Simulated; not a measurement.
# Calculated records

```json
{"subject": "TiTe2 monolayer (2H): from the cell to its phonons", "lattice_ang": [[3.7476, 0.0, 0.0], [-1.8738, 3.2456, 0.0], [0.0, 0.0, 31.0]], "atoms": [["Ti", 0.3333, 0.6667, 0.3226], ["Te", 0.6667, 0.3333, 0.3802], ["Te", 0.6667, 0.3333, 0.265]], "method": "DFT PBE, scalar-relativistic, plane waves, PAW", "program": "unnamed code", "settings_of_one_run": "cutoff 420 eV, 12×12×1 k-mesh, 3×3×1 q-mesh, Gaussian occupations, smearing width 0.01 eV", "cost": "4 runs, 4.8 min in all on 8 threads of AMD EPYC 7R43, shared host (the runs of this entry)", "notes": "Values taken over the cell’s volume include its vacuum. The program’s warnings: phonon interpolation lacks dipole term, symmetry narrowed by fft grid and vibrations at or below zero. In a sheet or slab the interpolated bending branch near Γ is rough, since the rotational sum rule isn’t imposed. Spin-orbit coupling is left out, which can matter for the heavy elements here. The starting cell was built on a prototype and not taken from a measurement. These are harmonic frequencies at zero temperature: anharmonic shifts, linewidths and thermal expansion are left out.", "results": {"space_group_after_relaxation_within_0p01_a": "P-6m2", "area_per_atom": "4.05 Å²", "gap_on_the_k_mesh": "0.182 eV", "highest_optical_mode_at_the_zone_centre_no_lo_to_term": "256 cm⁻¹", "lowest_optical_zone_centre_mode": "57.1 cm⁻¹", "lowest_mode_on_the_q_mesh_acoustic_modes_at_gamma_apart": "39.0 cm⁻¹", "highest_frequency_on_the_path_or_at_a_solved_wavevector": "273 cm⁻¹", "zero_point_energy_per_atom": "23.4 meV", "heat_capacity_at_300_k": "23.9 J/(mol atoms K)", "vibrational_entropy_at_300_k": "42.5 J/(mol atoms K)", "imaginary_modes_on_the_3x3x1_q_mesh": "none"}}
```

[Logs are printed without paths, hosts, clocks, repeated set-up lines and the standing remarks that a program may print on its own settings, such as how far it seeks lower states.]

[Hosts, paths, dates, database ids (printed as entryN), source tags and the programs' standing remarks are cut or masked in the printed files.]
